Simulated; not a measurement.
**GaN (honeycomb bilayer): band gap by G0W0 on PBE**

How far does one-shot GW move the PBE gap of GaN (honeycomb bilayer)?

Calculated with an electronic-structure code; PBE, then G0W0 on it, plane waves, PAW.

## 1. The structure

The cell holds 4 atoms: 2 Ga and 2 N. Its edges and angles: a = 3.204 Å, b = 3.204 Å, c = 31.100 Å, α = 90.0°, β = 90.0°, γ = 120.0°. Regions: layer 1 (GaN-hc), 2 atoms (1 Ga and 1 N); layer 2 (GaN-hc), 2 atoms (1 Ga and 1 N). Vacuum lies along c.

Structure file:

```cif
data_structure
_symmetry_space_group_name_H-M 'P 1'
_symmetry_Int_Tables_number 1
_cell_length_a 3.2040
_cell_length_b 3.2040
_cell_length_c 31.1000
_cell_angle_alpha 90.000
_cell_angle_beta 90.000
_cell_angle_gamma 120.000
_cell_volume 276.49
loop_
_atom_site_label
_atom_site_type_symbol
_atom_site_fract_x
_atom_site_fract_y
_atom_site_fract_z
_atom_site_occupancy
Ga1 Ga 0.33333 0.66667 0.43677 1
N2 N 0.66667 0.33333 0.43644 1
Ga3 Ga 0.33333 0.66667 0.56323 1
N4 N 0.66667 0.33333 0.56356 1
```

The structure was relaxed with PBE-D3(BJ). The runs that relaxed it are not among those shown. The Coulomb interaction is cut off across the vacuum.

## 2. The PBE band structure

Levels along a band path and on the mesh show where this functional puts the band edges.

This step: DFT, PBE, plane waves, PAW; PAW set soft_1.

Contents of input.yaml:

```yaml
crystal:
  lattice:
    - [3.2040127423, 0.0, 0.0]
    - [-1.6020063712, 2.7747564289, 0.0]
    - [0.0, 0.0, 31.1]
  atoms:
    - { symbol: Ga, position: [0.3333333333, 0.6666666667, 0.4367666773] }
    - { symbol: "N", position: [0.6666666667, 0.3333333333, 0.4364445185] }
    - { symbol: Ga, position: [0.3333333333, 0.6666666667, 0.5632333227] }
    - { symbol: "N", position: [0.6666666667, 0.3333333333, 0.5635554815] }
  periodic: [true, true, false]
kpoints:
  mp_grid: { grid: [9, 9, 1] }
  band_path:
    path:
      - [0, 0, 0]
      - [0.5, 0, 0]
      - [0.3333333333333, 0.3333333333333, 0]
      - [0, 0, 0]
    npoints: 10
hamiltonian:
  xc: pbe
  pseudopotentials: { kind: paw, paw: { folder: soft_1 } }
scf:
  occupations: { method: fermi_dirac, width: 0.02 }
  n_extra_bands: 5
output:
  eigenvalues: true
  write_density: true
  write_potential: true
  elf: true
  volumetric_format: npy
```

The run is started by

```bash
$ dft run input.yaml --threads 4 --pin off --max-ram 17510MiB --backend cpu --events-out ev --progress --plain --runs-dir out
```

Numbers of over 12 decimals in the logs are rounded to 6 here.

The log of the run:

```text
scf.n_extra_bands = 5 over 18 filled bands (N_el = 36.0): the run solves 23 bands
Engine: dft, aarch64-unknown-linux-gnu
Pseudopotentials: kind: paw
Pseudopotential: Ga, paw, valence charge 13, recommended cutoff 420 eV (normal), soft_1/Ga.paw
Pseudopotential: N, paw, valence charge 5, recommended cutoff 420 eV (normal), soft_1/N.paw
Functional definition: PBE
  parameter kappa = 0.804
  parameter beta = 0.066725
  exchange = pbe_x(kappa = kappa, mu = beta*pi^2/3)
  correlation = pbe_c(beta = beta)
Crystal: 4 atoms, lattice volume = 276.490 Å³
Basis set: ecut = 420 eV, 5455 PW (Γ)
Bands: 23, of which v1, the nominal top of the filled ones, is band 18 counted from 1 (17 counted from 0)
Symmetry: 12 space group operations
Space group: P-6m2 (ITA 187), of the structure as read, at distance tolerance 6.5e-5 Å
k-points: 12 of 81 (time reversal used)
Non-local potential: Ga, projectors of the file, l = 0: 2, l = 1: 2, l = 2: 3, l = 3: 1
Non-local potential: N, projectors of the file, l = 0: 2, l = 1: 2, l = 2: 1
PAW form: soft (Blöchl's): semilocal exchange-correlation on the pseudo side does not see the compensation charge
PAW one-centre angular grid: Ga, 590 points (default); XC on 64 Gauss nodes
PAW one-centre angular grid: N, 110 points (default); XC on 64 Gauss nodes
Initial density: superposition of atomic densities (neutral atoms: chi_scale 0, normalization atom)
Initial wavefunctions: pseudopotential atomic-orbital guess
Functional: x = pbe(κ = 0.804, μ = 0.219515), c = pbe(β = 0.066725)
SCF iter   1: F=—  HF=-8339.878830 eV  |F-HF|=—  |Δ(HF+E_count)|=         —  Δρ=7.50e-2  dr2=1.99e1  ethr=3.10e-3  ⟨swp⟩=10.5  Hψ=1822  notcnv=0
preconditioner: auto → Resta (q_TF=auto, 1.942 Å⁻¹)  ε∞=1.7  [insulator: Δε(μ)=3.837 eV  Ē_g=15.718 eV  σ=0.020 eV  W_gap=1.00  n_scr=18 (ndim 8)  ℏωp=13.4 eV  f_vac=0.725  D(μ)=0.00/eV (n_scr^D=0)  ε∞_Penn≈1.7  vacuum switching on, ρ_ref=1.8e-2 e/Å³]
SCF iter   2: F=—  HF=-8335.142549 eV  |F-HF|=—  |Δ(HF+E_count)|=    4.74e0  Δρ=4.01e-2  dr2=2.95e0  ethr=3.10e-3  ⟨swp⟩=4.4  Hψ=797  notcnv=0  defer=12
SCF iter   3: F=—  HF=-8334.427117 eV  |F-HF|=—  |Δ(HF+E_count)|=   7.15e-1  Δρ=1.16e-2  dr2=2.38e-1  ethr=3.10e-3  ⟨swp⟩=3.3  Hψ=704  notcnv=0  defer=11
SCF iter   4: F=—  HF=-8334.420711 eV  |F-HF|=—  |Δ(HF+E_count)|=   6.41e-3  Δρ=3.96e-3  dr2=2.46e-2  ethr=6.62e-4  ⟨swp⟩=3.3  Hψ=606  notcnv=0  defer=12
SCF iter   5: F=—  HF=-8334.398407 eV  |F-HF|=—  |Δ(HF+E_count)|=   2.23e-2  Δρ=1.00e-3  dr2=2.27e-3  ethr=6.84e-5  ⟨swp⟩=3.1  Hψ=707  notcnv=0  defer=12
SCF iter   6: F=—  HF=-8334.397845 eV  |F-HF|=—  |Δ(HF+E_count)|=   5.62e-4  Δρ=2.00e-4  dr2=1.30e-4  ethr=6.30e-6  ⟨swp⟩=2.7  Hψ=467  notcnv=0  defer=12
SCF iter   7: F=—  HF=-8334.397915 eV  |F-HF|=—  |Δ(HF+E_count)|=   7.03e-5  Δρ=6.82e-5  dr2=2.47e-5  ethr=3.62e-7  ⟨swp⟩=2.4  Hψ=496  notcnv=0  defer=12
SCF iter   8: F=—  HF=-8334.397914 eV  |F-HF|=—  |Δ(HF+E_count)|=   1.20e-6  Δρ=4.30e-5  dr2=7.23e-6  ethr=6.87e-8  ⟨swp⟩=2.8  Hψ=442  notcnv=0  defer=12
SCF iter   9: F=—  HF=-8334.397913 eV  |F-HF|=—  |Δ(HF+E_count)|=   5.28e-7  Δρ=1.45e-5  dr2=4.03e-7  ethr=2.01e-8  ⟨swp⟩=2.9  Hψ=526  notcnv=0  defer=12
SCF iter  10: F=-8334.397913 eV  HF=-8334.397913 eV  |F-HF|=2.50e-8  |Δ(HF+E_count)|=   1.07e-7  Δρ=3.88e-6  dr2=2.94e-8  ethr=2.78e-10  ⟨swp⟩=13.8  Hψ=1483  notcnv=0
SCF 1 converged in 10 iterations: F = -8334.397913 eV  dr2 = 2.94e-8
  greatest PAW one-centre occupation: 0.996 electrons in one spin orbital (limit 2), on the Ga atom at site 0 (counted from 0), in its partial waves of l = 2
NSCF: frozen V_eff on 31 k-points
WARN: The output density's exchange-correlation potential varies sharply where the density is thin. Do not read a vacuum level from v_tot or v_xc, or from such a field of the output density. On a cell that repeats whose density bears no net charge and no dipole along the vacuum's axis use v_es (v_loc + v_h of the components); under efield.dipole_correction with no amplitude use v_es + v_field, which holds any externa [...]
SCF converged after 10 iterations
Free energy (F): -8334.397913 eV
Harris-Foulkes:  -8334.397913 eV  (|F-HF|=2.50e-8)
Internal energy: -8334.397913 eV  (E = F + TS)
E sigma→0 (E₀):  -8334.397913 eV
Fermi energy:    -4.322465 eV
--- Per-component energies (eV) ---
  E_band       = -539.989197
  E_kinetic    = 477.119454
  E_local      = -76065.706297  (includes V_loc(G=0)·N_el)
  E_nonlocal   = -111.916001
  E_hartree    = 38141.727673
  E_xc         = -242.671349
  E_vxc        = -258.810076  (∫ρ·V_xc dr)
  E_paw        = -4244.624367  (= ΣΔE_a)
  E_vpaw       = -864.119732  (= ΣTr[D̂ρ^β])
  E_aug_tail   = 0.001306  (compensation charges beyond the density's cutoff)
  E_ewald      = 33711.671669
  E_smearing   = -0.000000  (= −TS)
  E_closure    = -0.000000  (closes the sum)
  Σ components = -8334.397913   (vs F -8334.397913, Δ=0.00e0)
--- Band table (eV; the first three rows and the last of 12) ---
  k-point 0: bands = [... 14 lower, -5.6220, -5.6220, -5.6045, -5.6045, -3.4807, -2.5374, -0.4076 (-0.4137°), -0.2578, ... 1 higher]
  k-point 1: bands = [... 14 lower, -6.6578, -6.5648, -5.8702, -5.8501, -2.7355, -1.8432, -0.2387 (-0.2425°), 0.0348, ... 1 higher]
  k-point 2: bands = [... 14 lower, -7.5174, -6.8343, -6.4442, -6.4193, -1.7049, -0.8647 (-0.8647°), -0.0368 (-0.0370°), 0.7736, ... 1 higher]
  k-point 11: bands = [... 14 lower, -9.6354, -9.5603, -5.4816, -5.1781, -1.0410, 0.4552, 1.8593, 2.7250, ... 1 higher]
  ° read free of the cell's end (the report's vacuum.weakly_bound_levels)
```

The job ended after 8.3 s (4 threads of Arm Neoverse N1, shared host; peak memory 0.52 GiB).

Numbers from this step:

```yaml
filled_bands: 18
gap: 1.697 eV
valence_top_at: K
conduction_bottom_at: Γ
least_direct_gap: 2.124 eV
cell_height: 31.1 Å
thickness_between_outer_atoms: 3.953 Å
ionisation_potential_top_face: 5.178 eV
electron_affinity_top_face: 3.481 eV
```

Over mesh and path the gap is 1.697 eV, from k = (0.333, 0.333, 0.000) to k = Γ. The least direct gap found is 2.124 eV, at k = Γ. The program's warnings for this run: xc potential rough in thin density.

Electronic bands along the path, in eV, zero at the top of the highest nominally filled band:

| point | band 15 | band 16 | band 17 | band 18 | band 19 | band 20 | band 21 | band 22 |
| --- | --- | --- | --- | --- | --- | --- | --- | --- |
| Γ | -0.44 | -0.44 | -0.43 | -0.43 | 1.70 | 2.64 | 4.77 | 4.92 |
| halfway | -2.16 | -1.49 | -1.42 | -1.40 | 3.70 | 4.52 | 5.12 | 6.13 |
| M | -2.25 | -2.22 | -0.69 | -0.30 | 3.84 | 4.90 | 5.18 | 5.68 |
| halfway | -3.35 | -3.29 | -0.53 | -0.17 | 4.00 | 5.47 | 6.05 | 6.84 |
| K | -4.46 | -4.38 | -0.30 | 0.00 | 4.14 | 5.63 | 7.04 | 7.90 |
| halfway | -2.10 | -2.06 | -1.87 | -1.24 | 4.22 | 4.98 | 5.11 | 6.65 |
| Γ | -0.44 | -0.44 | -0.43 | -0.43 | 1.70 | 2.64 | 4.77 | 4.92 |

ELF in the ca plane at fractional y = 0.333, with atoms of N within 0.2 Å of it. It is the smooth field of the valence electrons, not physical close to the nuclei.

Ten even steps from '0' (0.00) to '9' (0.82), each cell a mean:
```
00000000000000000135788875200257888753100000
00000000000000001257996897300379869974210000
00000000000000001358972698400489627985310000
00000000000000001247997997300379879974210000
00000000000000000135678775200257887642100000
00000000000000000012333332100123333321000000
00000000000000000001222221000012222210000000
00000000000000000012333332100123333321000000
```
Columns run along c (16.0 Å, from fractional 0.18 to 0.69 of the cell), rows up along a (3.2 Å). Atoms in or near the plane, at fractional coordinates: N at (0.44, 0.67), N at (0.56, 0.67).

Valence density in the ca plane at fractional y = 0.333, with atoms of N within 0.2 Å of it. It is the smooth field of the valence electrons, not physical close to the nuclei.

Ten steps, logarithmic in the rise over the least value, from '0' (0.0 e/Å³) to '9' (3.4 e/Å³), each cell a mean:
```
00000000000000000013567653111135676431000000
00000000000000000013689964211246998631000000
00000000000000000024799974211247999642000000
00000000000000000013689864211246898631000000
00000000000000000013467653111135676421000000
00000000000000000012355542100124554321000000
00000000000000000012345532100123554321000000
00000000000000000012355542100124555321000000
```
Columns run along c (16.0 Å, from fractional 0.18 to 0.69 of the cell), rows up along a (3.2 Å). Atoms in or near the plane, at fractional coordinates: N at (0.44, 0.67), N at (0.56, 0.67).

## 3. One-shot GW

G0W0 replaces the xc potential by a self-energy built once from the orbitals of the start. Levels are corrected in the window of bands that the input names, at points of the mesh.

This step: G0W0 on PBE, plane waves, PAW; PAW set soft_1.

input.yaml, the sections that differ from step 2:

```yaml
kpoints:
  mp_grid: { grid: [6, 6, 1] }
scf:
  occupations: { method: fixed }
  convergence: { dr2_threshold: 1.0e-10 }
gw:
  n_empty_bands: 407
  ecut_chi: 75.0
  qp_bands: [v2, c2]
  qp_kpoints: band_edges
  screening: { model: contour_deformation }
# crystal, hamiltonian: as in step 2
# output: removed
```

The log of the run:

```text
[...]
Crystal: 4 atoms, lattice volume = 276.490 Å³
Basis set: ecut = 420 eV, 5455 PW (Γ)
Bands: 22, of which v1, the nominal top of the filled ones, is band 18 counted from 1 (17 counted from 0)
Symmetry: 12 space group operations
[...]
k-points: 7 of 36 (time reversal used)
[...]
SCF iter   1: F=—  HF=-8339.877114 eV  |F-HF|=—  |Δ(HF+E_count)|=         —  Δρ=7.51e-2  dr2=2.00e1  ethr=3.10e-3  ⟨swp⟩=6.3  Hψ=768  notcnv=0  defer=11
[...]
SCF iter  12: F=-8334.390245 eV  HF=-8334.390245 eV  |F-HF|=1.36e-10  |Δ(HF+E_count)|=  2.00e-11  Δρ=5.61e-8  dr2=6.94e-12  ethr=1.00e-12  ⟨swp⟩=2.3  Hψ=318  notcnv=0
SCF 1 converged in 12 iterations: F = -8334.390245 eV  dr2 = 6.94e-12
[...]
NSCF: frozen V_eff on 7 k-points
G₀W₀ screening: q 1/7
[... further progress lines ...]
SCF converged after 12 iterations
Free energy (F): -8334.390245 eV
[...]
Internal energy: -8334.390245 eV  (E = F + TS)
E sigma→0 (E₀):  -8334.390245 eV
Fermi energy:    -5.172890 eV
[...]
--- Band table (eV; the first three rows and the last of 7) ---
  k-point 0: bands = [... 14 lower, -5.6155, -5.6155, -5.5980, -5.5980, -3.4771, -2.5335, -0.4060, -0.2565]
  k-point 1: bands = [... 14 lower, -7.4490, -7.1008, -6.1302, -6.1077, -2.1996, -1.3243 (-1.3243°), -0.0964, 0.3772]
  k-point 2: bands = [... 14 lower, -7.0218, -6.9930, -6.7063, -6.1335, -0.9874, -0.2862, -0.2076, 1.0428]
  k-point 6: bands = [... 14 lower, -9.6299, -9.5548, -5.4766, -5.1729, -1.0389, 0.4573, 1.8637, 2.7280]
  ° read free of the cell's end (the report's vacuum.weakly_bound_levels)
--- G₀W₀: contour deformation, 6 samples at zero and on the imaginary axis and 2 off it, 36 q-points, 407 empty bands' worth ---
  eigenvalues of the whole cell's RPA ε∞ on this k-mesh (on a slab, of 1 + 4πα/V) = 1.1562, 2.2617, 2.2617; static W/v taken at q = 0 is 0.602160
  gw.qp_kpoints: band_edges: 6 of 7 stored k-points solved, in 1 pass; an edge of the gap read off the rows below is read off those points alone
    valence top: of the k-points left out ik 4 came nearest to being solved in a further pass, in band 18 (counted from 1, as in the quasiparticle table): it holds the edge there only if its correction is more favourable than any solved in that band by at least 1.243 eV; those differ by 0.147 eV
    conduction bottom: of the k-points left out ik 4 came nearest to being solved in a further pass, in band 19 (counted from 1, as in the quasiparticle table): it holds the edge there only if its correction is more favourable than any solved in that band by at least 2.321 eV; those differ by 0.259 eV
    ik  band        ε_KS         Σx   Σc(E_QP)       V_xc       Z   E_QP_lin       E_QP  E_QP is
     0    17     -5.5980   -24.5358     3.0757   -20.7059  0.7461    -6.3686    -6.3521  root
     0    18     -5.5980   -24.5358     3.0757   -20.7059  0.7461    -6.3686    -6.3521  root
     0    19     -3.4771    -9.1326    -2.9399   -12.8776  0.7925    -2.6552    -2.6719  root
     0    20     -2.5335    -9.6084    -3.2463   -13.8936  0.7852    -1.4631    -1.4946  root
     1    17     -6.1302   -23.7869     3.1621   -19.8377  0.7423    -6.9364    -6.9173  root
     1    18     -6.1077   -23.8334     3.1660   -19.8853  0.7424    -6.9086    -6.8899  root
     1    19     -2.1996    -9.0704    -2.9094   -12.7958  0.7849    -1.3654    -1.3837  root
     1    20     -1.3243    -8.5771    -3.0480   -12.6081  0.7837    -0.3095    -0.3413  root
     2    17     -6.7063   -18.6246     3.3026   -14.3654  0.7166    -7.7038    -7.6629  root
     2    18     -6.1335   -19.7164     3.2748   -15.5997  0.7219    -7.0011    -6.9755  root
     2    19     -0.9874    -8.4548    -3.4596   -12.7754  0.7734    -0.1036    -0.1264  root
     2    20     -0.2862    -6.4790    -3.2648   -10.5843  0.7821     0.5767     0.5543  root
     3    17     -5.8661   -20.1246     3.2708   -16.0122  0.7228    -6.7335    -6.7076  root
     3    18     -5.4763   -20.8101     3.2345   -16.8307  0.7253    -6.2393    -6.2211  root
     3    19     -1.3342    -5.8221    -3.3715    -9.7955  0.7895    -0.7227    -0.7323  root
     3    20     -0.2774    -8.6872    -3.7561   -13.4136  0.7815     0.7225     0.6928  root
     5    17     -5.9281   -19.8742     3.2327   -15.7857  0.7233    -6.8113    -6.7840  root
     5    18     -5.5125   -20.6822     3.2179   -16.7101  0.7255    -6.2852    -6.2667  root
     5    19     -1.0035    -6.2560    -3.4288   -10.3662  0.7813    -0.3089    -0.3222  root
     5    20      0.3290    -6.1145    -3.6052   -10.5603  0.7720     1.1891     1.1696  root
     6    17     -5.4766   -20.8843     3.2569   -16.8535  0.7243    -6.2709    -6.2505  root
     6    18     -5.1729   -21.3137     3.2077   -17.4112  0.7263    -5.8827    -5.8677  root
     6    19     -1.0389    -5.3905    -3.6178    -9.6466  0.7852    -0.3890    -0.4007  root
     6    20      0.4573    -5.7576    -3.8802   -10.4577  0.7644     1.2853     1.2773  root
```

Elapsed: 4.9 min, on 4 threads; peak memory 3.6 GiB; 19 min of CPU time.

This step gave:

* bands summed: 425
* plane waves in the screening matrix: 391
* q-points in the mesh: 36
* G0W0 gap over the corrected points: 3.196 eV
* k of the valence top: 0.3333, 0.3333, 0
* k of the conduction bottom: 0, 0, 0
* starting gap on the mesh: 1.696 eV
* Z at the valence top: 0.7263
* Z at the conduction bottom: 0.7925
* least direct G0W0 gap over the corrected points: 3.680 eV

Over 6 of 7 irreducible mesh points the G0W0 gap is 3.196 eV, from k = (0.333, 0.333, 0.000) to k = Γ. The PBE gap of this run on the mesh is 1.696 eV. The two states that bound the G0W0 gap lie that far apart at the start, so the correction of the gap is 3.196 − 1.696 = +1.500 eV. The start of this run differs from the step before in mesh (9×9×1 and 6×6×1).

Labels follow the order of the start: v1 is the top filled band, c1 the lowest empty one; levels that stay degenerate share a row, the window can cut a multiplet, doubted levels are not marked in this list, bands outside the window were not corrected, and the list may be a part of the corrected levels. Levels before and after the correction, in eV, zero at the valence-band top of each column:

|  | conduction bottom | valence top |
| --- | --- | --- |
| Kohn-Sham | 1.70 | 0.00 |
| G0W0 | 3.20 | 0.00 |

|  | level | occupation | energy (eV) |
| --- | --- | --- | --- |
| Kohn-Sham | Γ v2-v1 | 2 | -0.425 |
| Kohn-Sham | Γ c1 | 0 | 1.696 |
| Kohn-Sham | Γ c2 | 0 | 2.639 |
| Kohn-Sham | (0.333 0.333 0) v2 | 2 | -0.304 |
| Kohn-Sham | (0.333 0.333 0) v1 | 2 | 0.000 |
| Kohn-Sham | (0.333 0.333 0) c1 | 0 | 4.134 |
| Kohn-Sham | (0.333 0.333 0) c2 | 0 | 5.630 |
| G0W0 | Γ v2-v1 | 2 | -0.484 |
| G0W0 | Γ c1 | 0 | 3.196 |
| G0W0 | Γ c2 | 0 | 4.373 |
| G0W0 | (0.333 0.333 0) v2 | 2 | -0.383 |
| G0W0 | (0.333 0.333 0) v1 | 2 | 0.000 |
| G0W0 | (0.333 0.333 0) c1 | 0 | 5.467 |
| G0W0 | (0.333 0.333 0) c2 | 0 | 7.145 |

The parts of the quasiparticle energy for the two states that bound the G0W0 gap, in eV on the run's own scale (QP = start + Σx + Σc − Vxc, with Σc at the quasiparticle energy):

| edge | k | band | start | Σx | Σc | Vxc | Z | QP |
| --- | --- | --- | --- | --- | --- | --- | --- | --- |
| valence top | (0.333, 0.333, 0.000) | 18 | −5.173 | −21.314 | 3.208 | −17.411 | 0.726 | −5.868 |
| conduction bottom | Γ | 19 | −3.477 | −9.133 | −2.940 | −12.878 | 0.792 | −2.672 |

(Continued in part 2 of 2.)

[Paths, hosts, dates, memory and timing lines, banners, echoed tables and standing remarks are left out of the program output.]

[Logs are printed without paths, hosts, clocks, repeated set-up lines and the standing remarks that a program may print on its own settings, such as how far it seeks lower states.]

[Runs of the session that timed out or met a known fault of the program may be left out.]

[Cells called generated may have been cut or substituted from an entry of the Crystallography Open Database or the Materials Project.]

[Hosts, paths, dates, database ids (printed as entryN), source tags and the programs' standing remarks are cut or masked in the printed files.]
